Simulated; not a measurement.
Computed results, one entry a study.

## F-CC-F chair bilayer (AA) in a perpendicular field

The cell holds 8 atoms: 4 F and 4 C. Cell: a = 2.597 Å, b = 2.597 Å, c = 27.158 Å, α = 90.0°, β = 90.0°, γ = 120.0°. Regions: layer 1: F-CC-F chair, 4 atoms (2 F and 2 C); layer 2: F-CC-F chair, 4 atoms (2 F and 2 C). Vacuum lies along c.

```xyz
8
Lattice="2.5968 0.0000 0.0000 -1.2984 2.2489 0.0000 0.0000 0.0000 27.1578" Properties=species:S:1:pos:R:3
F     1.2984    0.7496    9.0000
C     1.2984    0.7496   10.3714
C     0.0000    1.4993   10.8634
F     0.0000    1.4993   12.2346
F     1.2984    0.7496   14.9232
C     1.2984    0.7496   16.2943
C     0.0000    1.4993   16.7864
F     0.0000    1.4993   18.1578
```

| Quantity | Value |
| --- | --- |
| method | plane-wave DFT, PBE-D4, built-in PAW (and 10 further levels or steps) |
| program | unnamed code |
| settings of one run | cutoff 420 eV, 24×24×1 k-mesh, smearing width 0.02585 eV, 2 layers, stack F-CC-F chair bilayer (AA) |
| cost | 17 runs, 2.5 min in all on 4 threads of AMD EPYC 9R45, shared host (the runs of this entry) |
| notes | The program’s warnings: xc potential rough in thin density. Across the functionals the thickness runs from 6.73 to 6.91 Å; those runs use a coarser k-mesh, so they are to be compared with each other. Semilocal functionals give gaps that are too small, and excitons are not included. |
| gap without field | 3.09 eV |
| ionisation energy, upper face | 7.69 eV |
| electron affinity, upper face | 4.60 eV |
| equivalent conductor thickness, atoms held | 6.89 Å |
| equivalent conductor thickness, atoms relaxed | 7.23 Å |
| equivalent conductor thickness, LDA | 6.91 Å |
| equivalent conductor thickness, PBE | 6.89 Å |
| equivalent conductor thickness, r2SCAN | 6.80 Å |
| equivalent conductor thickness, HSE06 | 6.73 Å |

The induced dipole equals that of a perfect conductor 6.89 Å thick, while the outer atoms lie 9.16 Å apart; an out-of-plane ε follows only once a thickness t is chosen, by 1 − 1/ε = 6.89 Å / t. The gap goes from 3.09 eV to 2.45 eV at 0.3 V/Å. In a field the lowest empty level of a wide-gap layer can be a state in the vacuum, whose place depends on the cell.

[Logs are printed without paths, hosts, clocks, repeated set-up lines and the standing remarks that a program may print on its own settings, such as how far it seeks lower states.]

[Hosts, paths, dates, database ids (printed as entryN), source tags and the programs' standing remarks are cut or masked in the printed files.]

[Maps of the electrostatic potential energy from the program leave out the sawtooth potential of an applied field or a dipole correction, so their vacuum need not be flat; planar profiles and work functions include it.]
